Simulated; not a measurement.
# O on Pb(100): change of the work function, part 3 of 4

Wanted: Δφ(θ) for O/Pb(100), starting from the top site.

Plane-wave DFT, PBEsol, built-in PAW (the session's first sound run).

So far, work function, upper face (eV): step 2 (the clean slab) 3.90; step 3 (17 atoms, coverage 0.25 ML, cell 2x2) 5.73.

**4. The covered slab, k-mesh 5×5×1, coverage 0.5 ML**

System of this step: Pb8O (O/Pb(100)). The cell holds 18 atoms: 16 Pb and 2 O. Its edges and angles: a = 7.000 Å, b = 7.000 Å, c = 27.414 Å, α = 90.0°, β = 90.0°, γ = 90.0°. Vacuum lies along c.

Another coverage, to see how the dipoles act on each other as their distance changes.

input.yaml

```yaml
crystal:
  lattice:
    - [7.0003571338, 0.0, 0.0]
    - [0.0, 7.0003571338, 0.0]
    - [0.0, 0.0, 27.4140343358]
  atoms:
    - { symbol: Pb, position: [0.25, 0.25, 0.3282989979] }
    - { symbol: Pb, position: [0.0, 0.0, 0.4185812222] }
    - { symbol: Pb, position: [0.25, 0.25, 0.5117176276] }
    - { symbol: Pb, position: [0.0, 0.0, 0.5943683493] }
    - { symbol: Pb, position: [0.25, 0.75, 0.3282989979] }
    - { symbol: Pb, position: [0.0, 0.5, 0.4185812222] }
    - { symbol: Pb, position: [0.25, 0.75, 0.5117176276] }
    - { symbol: Pb, position: [0.0, 0.5, 0.5943683493] }
    - { symbol: Pb, position: [0.75, 0.25, 0.3282989979] }
    - { symbol: Pb, position: [0.5, 0.0, 0.4185812222] }
    - { symbol: Pb, position: [0.75, 0.25, 0.5117176276] }
    - { symbol: Pb, position: [0.5, 0.0, 0.5943683493] }
    - { symbol: Pb, position: [0.75, 0.75, 0.3282989979] }
    - { symbol: Pb, position: [0.5, 0.5, 0.4185812222] }
    - { symbol: Pb, position: [0.75, 0.75, 0.5117176276] }
    - { symbol: Pb, position: [0.5, 0.5, 0.5943683493] }
    - { symbol: O, position: [0.0, 0.0, 0.6717010021] }
    - { symbol: O, position: [0.5, 0.5, 0.6717010021] }
kpoints:
  mp_grid: { grid: [5, 5, 1] }
hamiltonian:
  xc: pbesol
scf:
  occupations: { method: fermi_dirac, width: 0.1 }
  convergence: { dr2_threshold: 1.0e-08 }
efield:
  axis: 3
  dipole_correction: true
  ramp_position: 0.97
  ramp_width: 0.06
relax:
  f_tol: 0.02
  max_steps: 60
  constraints: [{ sites: [0, 1, 4, 5, 8, 9, 12, 13] }]
output:
  bader: true
  dos: { projected: true, e_range: [-8, 4] }
  write_potential: true
  write_density: true
  volumetric_format: npy
```

Started as:

```bash
> dft run input.yaml --threads 4 --pin off --max-ram 12288MiB --backend cpu --events-out ev --progress --plain --runs-dir out
```

Numbers of over 12 decimals in the logs are rounded to 6 here.

The log of the run:

```text
[...]
Crystal: 18 atoms, lattice volume = 1343.425 Å³
Basis set: ecut = 420 eV, 26311 PW (Γ), exchange–correlation on 96×96×384 points (8 copies of the dense FFT grid, shifted against one another)
Bands: 142, of which v1, the nominal top of the filled ones, is band 118 counted from 1 (117 counted from 0)
Symmetry: 16 space group operations
[...]
k-points: 6 of 25
[...]
SCF iter   1: F=—  HF=-189192.141276 eV  |F-HF|=—  |Δ(HF+E_count)|=         —  Δρ=1.81e-2  dr2=1.50e1  ethr=1.77e-3  p=-1.105 e·Å  D=-1.49e-1 V/Å  ΔV_dip=4.08 eV  dr2_dipole=4.15e0  V_vac-E_F(+/−)=7.72/3.64 eV  ⟨swp⟩=9.0  Hψ=4098  notcnv=0
[...]
SCF iter   9: F=-189191.752982 eV  HF=-189191.752982 eV  |F-HF|=1.40e-7  |Δ(HF+E_count)|=   6.36e-8  Δρ=6.72e-7  dr2=5.74e-9  ethr=4.24e-12  p=-0.987 e·Å  D=-1.33e-1 V/Å  ΔV_dip=3.65 eV  dr2_dipole=5.36e-11  V_vac-E_F(+/−)=7.45/3.81 eV  ⟨swp⟩=14.2  Hψ=8024  notcnv=0
SCF 1 converged in 9 iterations: F = -189191.752982 eV  dr2 = 5.74e-9
[...]
relax step   1: F+E_penalty+E_count = -189191.75298188 eV  Δ(F+E_penalty+E_count) = +0.000e0 eV  max|allowed force component| = 2.419e0 eV/Å  Δτ_max = 0.0000 Å  (9 SCF iters, accepted)
[...]
SCF iter   9: F=-189192.214369 eV  HF=-189192.214369 eV  |F-HF|=3.13e-8  |Δ(HF+E_count)|=   2.75e-7  Δρ=3.58e-7  dr2=2.00e-9  ethr=4.24e-12  p=-0.851 e·Å  D=-1.15e-1 V/Å  ΔV_dip=3.14 eV  dr2_dipole=6.96e-15  V_vac-E_F(+/−)=6.93/3.78 eV  ⟨swp⟩=14.8  Hψ=7160  notcnv=0
SCF 2 converged in 9 iterations: F = -189192.214369 eV  dr2 = 2.00e-9
[...]
relax step   2: F+E_penalty+E_count = -189192.21436883 eV  Δ(F+E_penalty+E_count) = -4.614e-1 eV  max|allowed force component| = 9.284e-1 eV/Å  Δτ_max = 0.1812 Å  (9 SCF iters, accepted)
SCF iter   1: F=—  HF=-189192.252509 eV  |F-HF|=—  |Δ(HF+E_count)|=         —  Δρ=1.54e-3  dr2=3.21e-2  ethr=2.60e-4  p=-0.851 e·Å  D=-1.15e-1 V/Å  ΔV_dip=3.14 eV  dr2_dipole=7.44e-5  V_vac-E_F(+/−)=6.93/3.79 eV  ⟨swp⟩=4.0  Hψ=2176  notcnv=0  defer=17
[...]
SCF iter   8: F=-189192.247955 eV  HF=-189192.247955 eV  |F-HF|=3.71e-8  |Δ(HF+E_count)|=   7.74e-9  Δρ=1.92e-7  dr2=1.04e-9  ethr=4.24e-12  p=-0.874 e·Å  D=-1.18e-1 V/Å  ΔV_dip=3.23 eV  dr2_dipole=2.29e-10  V_vac-E_F(+/−)=7.01/3.79 eV  ⟨swp⟩=14.3  Hψ=6880  notcnv=0
SCF 3 converged in 8 iterations: F = -189192.247955 eV  dr2 = 1.04e-9
relax step   3: F+E_penalty+E_count = -189192.24795539 eV  Δ(F+E_penalty+E_count) = -3.359e-2 eV  max|allowed force component| = 4.889e-2 eV/Å  Δτ_max = 0.0341 Å  (8 SCF iters, accepted)
SCF iter   1: F=—  HF=-189192.249317 eV  |F-HF|=—  |Δ(HF+E_count)|=         —  Δρ=6.97e-4  dr2=3.46e-3  ethr=3.17e-5  p=-0.874 e·Å  D=-1.18e-1 V/Å  ΔV_dip=3.23 eV  dr2_dipole=1.07e-5  V_vac-E_F(+/−)=7.01/3.79 eV  ⟨swp⟩=3.0  Hψ=2013  notcnv=0  defer=17
[...]
SCF iter   7: F=-189192.248887 eV  HF=-189192.248887 eV  |F-HF|=1.18e-8  |Δ(HF+E_count)|=   9.36e-8  Δρ=3.34e-7  dr2=1.40e-9  ethr=4.24e-12  p=-0.867 e·Å  D=-1.17e-1 V/Å  ΔV_dip=3.20 eV  dr2_dipole=4.51e-11  V_vac-E_F(+/−)=6.99/3.79 eV  ⟨swp⟩=14.0  Hψ=7342  notcnv=0
SCF 4 converged in 7 iterations: F = -189192.248887 eV  dr2 = 1.40e-9
relax step   4: F+E_penalty+E_count = -189192.24888666 eV  Δ(F+E_penalty+E_count) = -9.313e-4 eV  max|allowed force component| = 1.434e-2 eV/Å  Δτ_max = 0.0170 Å  (7 SCF iters, accepted)
[...]
SCF converged after 7 iterations
Free energy (F): -189192.248887 eV
[...]
Internal energy: -189191.934140 eV  (E = F + TS)
E sigma→0 (E₀):  -189192.091513 eV
Entropy (-TS):   -0.314746 eV (-17.486 meV/atom)
Fermi energy:    0.500862 eV
Dipole field:    D = -0.116793 V/Å  (p = -0.867099 e·Å, saw-weighted, corrected)
Work function:   Φ+ = 6.9872 eV   Φ− = 3.7854 eV
[...]
--- Forces (eV/Å), atoms counted from 1 ---
  atom   1  Pb    -0.00000000    -0.00000000     0.38353357
  atom   2  Pb     0.00000000     0.00000000    -0.26987250
  atom   3  Pb     0.00000000    -0.00000000    -0.00016333
  atom   4  Pb    -0.00000000     0.00000000    -0.01274235
  atom   5  Pb    -0.00000000     0.00000000     0.38353357
  atom   6  Pb    -0.00000000     0.00000000    -0.49395845
  atom   7  Pb     0.00000000    -0.00000000    -0.00016333
  atom   8  Pb     0.00000000    -0.00000000     0.01434119
  atom   9  Pb    -0.00000000     0.00000000     0.38353357
  atom  10  Pb    -0.00000000    -0.00000000    -0.49395845
  atom  11  Pb     0.00000000     0.00000000    -0.00016333
  atom  12  Pb     0.00000000    -0.00000000     0.01434119
  atom  13  Pb    -0.00000000    -0.00000000     0.38353357
  atom  14  Pb     0.00000000     0.00000000    -0.26987250
  atom  15  Pb     0.00000000    -0.00000000    -0.00016333
  atom  16  Pb    -0.00000000     0.00000000    -0.01274235
  atom  17  O      0.00000000     0.00000000    -0.00450750
  atom  18  O      0.00000000    -0.00000000    -0.00450750
  max |Σ_I F_I| component: 1.76e-6 eV/Å
--- Band table (eV; the first three rows and the last of 6) ---
  k-point 0: bands = [... 114 lower, -0.1461, -0.1461, 0.0671, 0.5903, 0.5903, 0.6300, 1.2259, 1.5285, ... 20 higher]
  k-point 1: bands = [... 114 lower, -0.3538, -0.1129, 0.2564, 0.4584, 0.4617, 0.7189, 1.2578, 1.5371, ... 20 higher]
  k-point 2: bands = [... 114 lower, -0.0392, -0.0333, 0.0538, 0.4868, 0.5742, 1.1366, 1.1942, 1.3707, ... 20 higher]
  k-point 5: bands = [... 114 lower, -0.0206, 0.0981, 0.1569, 0.2836, 0.4270, 0.6823, 0.7262, 1.0504, ... 20 higher]
--- Relaxed structure (4 steps of the walk, 4 accepted, 0 SCFs on fresh bases) ---
  F+E_penalty+E_count = -189192.24888666 eV   max|allowed force component| = 1.434e-2 eV/Å
  atoms:
    - { symbol: Pb, position: [0.25, 0.25, 0.3282989979] }
    - { symbol: Pb, position: [0.0, 0.0, 0.4185812222] }
    - { symbol: Pb, position: [0.25, 0.25, 0.510268] }
    - { symbol: Pb, position: [0, 0, 0.592893] }
    - { symbol: Pb, position: [0.25, 0.75, 0.3282989979] }
    - { symbol: Pb, position: [0.0, 0.5, 0.4185812222] }
    - { symbol: Pb, position: [0.25, 0.75, 0.510268] }
    - { symbol: Pb, position: [0, 0.5, 0.598230] }
    - { symbol: Pb, position: [0.75, 0.25, 0.3282989979] }
    - { symbol: Pb, position: [0.5, 0.0, 0.4185812222] }
    - { symbol: Pb, position: [0.75, 0.25, 0.510268] }
    - { symbol: Pb, position: [0.5, 0, 0.598230] }
    - { symbol: Pb, position: [0.75, 0.75, 0.3282989979] }
    - { symbol: Pb, position: [0.5, 0.5, 0.4185812222] }
    - { symbol: Pb, position: [0.75, 0.75, 0.510268] }
    - { symbol: Pb, position: [0.5, 0.5, 0.592893] }
    - { symbol: O, position: [0, 0, 0.664571] }
    - { symbol: O, position: [0.5, 0.5, 0.664571] }
--- Bader charges: 18 sites ---
  site symbol  charge [e]  shift [e]
     0     Pb      0.0076     0.0000
     1     Pb     -0.0260     0.0000
     2     Pb     -0.0034     0.0000
     3     Pb      0.4667     0.0031
     4     Pb      0.0076     0.0000
     5     Pb      0.0153     0.0000
     6     Pb     -0.0034     0.0000
     7     Pb      0.3404     0.0000
     8     Pb      0.0076     0.0000
     9     Pb      0.0153     0.0000
    10     Pb     -0.0034     0.0000
    11     Pb      0.3404     0.0000
    12     Pb      0.0076     0.0000
    13     Pb     -0.0260     0.0000
    14     Pb     -0.0034     0.0000
    15     Pb      0.4667     0.0031
    16      O     -0.8047     0.0031
    17      O     -0.8047     0.0031
  estimated error of the sums over rays = 3.8e-4 e
```

Run time: 2.4 min. Hardware: 4 threads of Arm Neoverse V2, shared host; peak memory 4 GiB.

The steps of the relaxation:

```tsv
step	energy less that of the first step (eV)	largest force component (eV/Å)
1	0.0000	2.4185
2	-0.4614	0.9284
3	-0.4950	0.0489
4	-0.4959	0.0143
```

The run keeps the 16 symmetry operations that it works with, so distortions that break them were not tested.

The atoms that moved most (Å):

```tsv
atom	dx	dy	dz	length
O18	0.000	0.000	-0.195	0.195
O17	0.000	0.000	-0.195	0.195
Pb8	0.000	0.000	0.106	0.106
Pb12	0.000	0.000	0.106	0.106
Pb4	0.000	0.000	-0.040	0.040
Pb16	0.000	0.000	-0.040	0.040
Pb3	0.000	0.000	-0.040	0.040
Pb7	0.000	0.000	-0.040	0.040
```

The relaxed structure:

```cif
data_structure
_symmetry_space_group_name_H-M 'P 1'
_symmetry_Int_Tables_number 1
_cell_length_a 7.0004
_cell_length_b 7.0004
_cell_length_c 27.4140
_cell_angle_alpha 90.000
_cell_angle_beta 90.000
_cell_angle_gamma 90.000
_cell_volume 1343.42
loop_
_atom_site_label
_atom_site_type_symbol
_atom_site_fract_x
_atom_site_fract_y
_atom_site_fract_z
_atom_site_occupancy
Pb1 Pb 0.25000 0.25000 0.32830 1
Pb2 Pb 0.00000 0.00000 0.41858 1
Pb3 Pb 0.25000 0.25000 0.51027 1
Pb4 Pb 0.00000 0.00000 0.59289 1
Pb5 Pb 0.25000 0.75000 0.32830 1
Pb6 Pb 0.00000 0.50000 0.41858 1
Pb7 Pb 0.25000 0.75000 0.51027 1
Pb8 Pb 0.00000 0.50000 0.59823 1
Pb9 Pb 0.75000 0.25000 0.32830 1
Pb10 Pb 0.50000 0.00000 0.41858 1
Pb11 Pb 0.75000 0.25000 0.51027 1
Pb12 Pb 0.50000 0.00000 0.59823 1
Pb13 Pb 0.75000 0.75000 0.32830 1
Pb14 Pb 0.50000 0.50000 0.41858 1
Pb15 Pb 0.75000 0.75000 0.51027 1
Pb16 Pb 0.50000 0.50000 0.59289 1
O17 O 0.00000 0.00000 0.66457 1
O18 O 0.50000 0.50000 0.66457 1
```

Numbers from this step:

* energy at zero smearing: -189192.0915 eV
* work function, upper face: 6.987 eV
* work function, lower face: 3.785 eV
* dipole along the normal: -0.8671 e·Å
* step between the vacuum levels: 3.202 eV

The density of states has structure finer than the step of the table below, so its rows give means over 0.25 eV, whole bins alone (the curve runs from -8 to 1.98 eV). Peaks (eV: height): -2.140: 27.3, -1.980: 24.4, -1.410: 31.5, -1.260: 24.6, -0.390: 32.5, -0.210: 24.9, 0.750: 23.1.

Density of states against energy, zero at the Fermi level; means over each step:

energy (eV), density of states (states/eV a cell) and a bar:
```
    -7.75        9.5 #################
    -7.50       10.6 ##################
    -7.25       11.7 ####################
    -7.00       11.5 ####################
    -6.75       10.5 ##################
    -6.50        2.3 ####
    -6.25        0.1 
    -6.00        0.0 
    -5.75        0.0 
    -5.50        0.0 
    -5.25        0.0 
    -5.00        0.0 
    -4.75        0.0 
    -4.50        0.0 
    -4.25        0.0 
    -4.00        0.0 
    -3.75        0.1 
    -3.50        4.3 #######
    -3.25        5.2 #########
    -3.00        7.0 ############
    -2.75        7.7 #############
    -2.50       14.2 #########################
    -2.25       15.3 ##########################
    -2.00       17.3 ##############################
    -1.75       12.0 #####################
    -1.50       14.5 #########################
    -1.25       13.8 ########################
    -1.00       10.6 ##################
    -0.75       11.7 ####################
    -0.50       14.3 #########################
    -0.25        9.0 ################
     0.00        9.1 ################
     0.25       12.5 ######################
     0.50        5.9 ##########
     0.75       12.1 #####################
     1.00        9.6 #################
     1.25       12.8 ######################
     1.50       11.0 ###################
     1.75       16.9 #############################
```

Projected DOS per atom over height of the atomic layer and energy from the Fermi level. Layers: Pb4 Pb4 Pb4 Pb4 O2 from below.

Values in states/eV, 22 rows by 5 columns, each cell a mean:
```
0.82 0.81 0.72 0.83 0.26
0.87 0.66 0.61 0.74 0.25
0.93 0.54 0.47 0.58 0.27
0.68 0.33 0.46 0.42 0.46
0.58 0.40 0.45 0.51 0.56
0.79 0.45 0.57 0.52 1.93
0.55 0.36 0.45 0.20 1.83
0.69 0.66 0.38 0.46 2.69
0.89 0.83 0.54 0.69 1.22
0.65 0.82 0.86 0.76 1.21
0.20 0.48 0.71 0.39 0.56
0.23 0.37 0.43 0.28 0.24
0.06 0.10 0.10 0.08 0.04
0.00 0.00 0.00 0.00 0.00
0.00 0.00 0.00 0.00 0.00
0.00 0.00 0.00 0.00 0.00
0.00 0.00 0.00 0.00 0.00
0.00 0.00 0.00 0.00 0.00
0.05 0.04 0.08 0.25 0.09
0.55 0.66 0.71 0.67 0.31
0.64 0.72 0.65 0.76 0.11
0.87 0.57 0.49 0.54 0.07
```
Columns: height of the atomic layer (Å) from 9 to 18.2 (not evenly spaced); rows upwards: energy from the Fermi level (eV) from -7.96 to 1.95.

The relaxation took 4 steps and lowered the energy by 0.50 eV; the largest force on the free atoms ends at 0.014 eV/Å.

The covered face has 6.99 eV, +3.08 eV against the clean one; the bare back face has moved by -0.08 eV, a measure of how thin the slab is.

**5. Adsorbate added, k-mesh 9×9×1, coverage 1 ML**

System of this step: Pb4O (O/Pb(100)). The cell holds 5 atoms: 4 Pb and 1 O. Cell: a = 3.500 Å, b = 3.500 Å, c = 27.414 Å, α = 90.0°, β = 90.0°, γ = 90.0°. Vacuum lies along c.

Another coverage, to see how the dipoles act on each other as their distance changes.

input.yaml, the sections that differ from step 4:

```yaml
crystal:
  lattice:
    - [3.5001785669, 0.0, 0.0]
    - [0.0, 3.5001785669, 0.0]
    - [0.0, 0.0, 27.4140343358]
  atoms:
    - { symbol: Pb, position: [0.5, 0.5, 0.3282989979] }
    - { symbol: Pb, position: [0.0, 0.0, 0.4185812222] }
    - { symbol: Pb, position: [0.5, 0.5, 0.5117176276] }
    - { symbol: Pb, position: [0.0, 0.0, 0.5943683493] }
    - { symbol: O, position: [0.0, 0.0, 0.6717010021] }
kpoints:
  mp_grid: { grid: [9, 9, 1] }
relax:
  f_tol: 0.02
  max_steps: 60
  constraints: [{ sites: [0, 1] }]
output:
  bader: true
  write_potential: true
  write_density: true
  volumetric_format: npy
# hamiltonian, scf, efield: as in step 4
```

The log of the run:

```text
[...]
Crystal: 5 atoms, lattice volume = 335.856 Å³
Basis set: ecut = 420 eV, 6543 PW (Γ), exchange–correlation on 48×48×384 points (8 copies of the dense FFT grid, shifted against one another)
Bands: 38, of which v1, the nominal top of the filled ones, is band 31 counted from 1 (30 counted from 0)
Symmetry: 8 space group operations
[...]
- { symbol: Pb, position: [0.5, 0.5, 0.508010] }
    - { symbol: Pb, position: [0, 0.0, 0.597462] }
    - { symbol: O, position: [0, 0.0, 0.667822] }
--- Bader charges: 5 sites ---
  site symbol  charge [e]  shift [e]
     0     Pb      0.0215     0.0000
     1     Pb     -0.0374     0.0000
     2     Pb      0.0824     0.0000
     3     Pb      0.5617     0.0042
     4      O     -0.6281     0.0042
  estimated error of the sums over rays = 2.2e-4 e
[key lines of the parts left out:]
SCF converged after 6 iterations
Free energy (F): -47576.587965 eV
Fermi energy:    -0.052665 eV
Dipole field:    D = -0.193620 V/Å  (p = -0.359369 e·Å, saw-weighted, corrected)
Work function:   Φ+ = 8.9522 eV   Φ− = 3.6443 eV
```

Wall time 19 s (4 threads); peak memory 0.68 GiB.

Relaxation path:

```tsv
step	energy less that of the first step (eV)	largest force component (eV/Å)
1	0.0000	2.7512
2	-0.3179	0.1453
3	-0.3191	0.0332
4	-0.3192	0.0014
```

Forces are held to the 8 operations that the run works with; a distortion that breaks them can't arise in this run.

The atoms that moved most (Å):

```tsv
atom	dx	dy	dz	length
O5	0.000	0.000	-0.106	0.106
Pb3	0.000	0.000	-0.102	0.102
Pb4	0.000	0.000	0.085	0.085
```

The relaxed structure:

```xyz
5
Lattice="3.5002 0.0000 0.0000 0.0000 3.5002 0.0000 0.0000 0.0000 27.4140" Properties=species:S:1:pos:R:3
Pb    1.7501    1.7501    9.0000
Pb    0.0000    0.0000   11.4750
Pb    1.7501    1.7501   13.9266
Pb    0.0000    0.0000   16.3788
O     0.0000    0.0000   18.3077
```

The relaxation took 4 steps and lowered the energy by 0.32 eV; the largest force on the free atoms ends at 0.0014 eV/Å.

The covered face has 8.95 eV, +5.05 eV against the clean one; the bare back face has moved by -0.23 eV, a measure of how thin the slab is.

**6. Work function against coverage**

This step: plane-wave DFT, PBEsol, built-in PAW; work function against coverage.

The runs are now put side by side.

This step gave:

* work function of the clean face: 3.903 eV
* largest change of the work function: 5.050 eV

The work function of the covered face by coverage:

```tsv
coverage (adsorbates/nm²)	work function of the covered face (eV)
0.00	3.90
2.04	5.73
4.08	6.99
8.16	8.95
```

The dipole per adsorbate comes from the change of the cell's dipole. Coverage, by row:

```tsv
coverage (1/nm²)	coverage (ML)	work function (eV)	change (eV)	dipole per adsorbate, positive end outwards (debye)	mean height of the added atoms over the highest substrate atom (Å)
2.041	0.25	5.727	1.824	-2.335	1.971
4.081	0.5	6.987	3.085	-2.061	1.819
8.162	1	8.952	5.05	-1.716	1.929
```

(Continued in part 4 of 4.)

[Logs are printed without paths, hosts, clocks, repeated set-up lines and the standing remarks that a program may print on its own settings, such as how far it seeks lower states.]

[Hosts, paths, dates, database ids (printed as entryN), source tags and the programs' standing remarks are cut or masked in the printed files.]

[Maps of the electrostatic potential energy from the program leave out the sawtooth potential of an applied field or a dipole correction, so their vacuum need not be flat; planar profiles and work functions include it.]

[The density of states shown here was stored with 400 of the rows of the run's finer table, so its peaks can read low, often by over a quarter, or be missed, and its means over a window can be off by a tenth or more.]
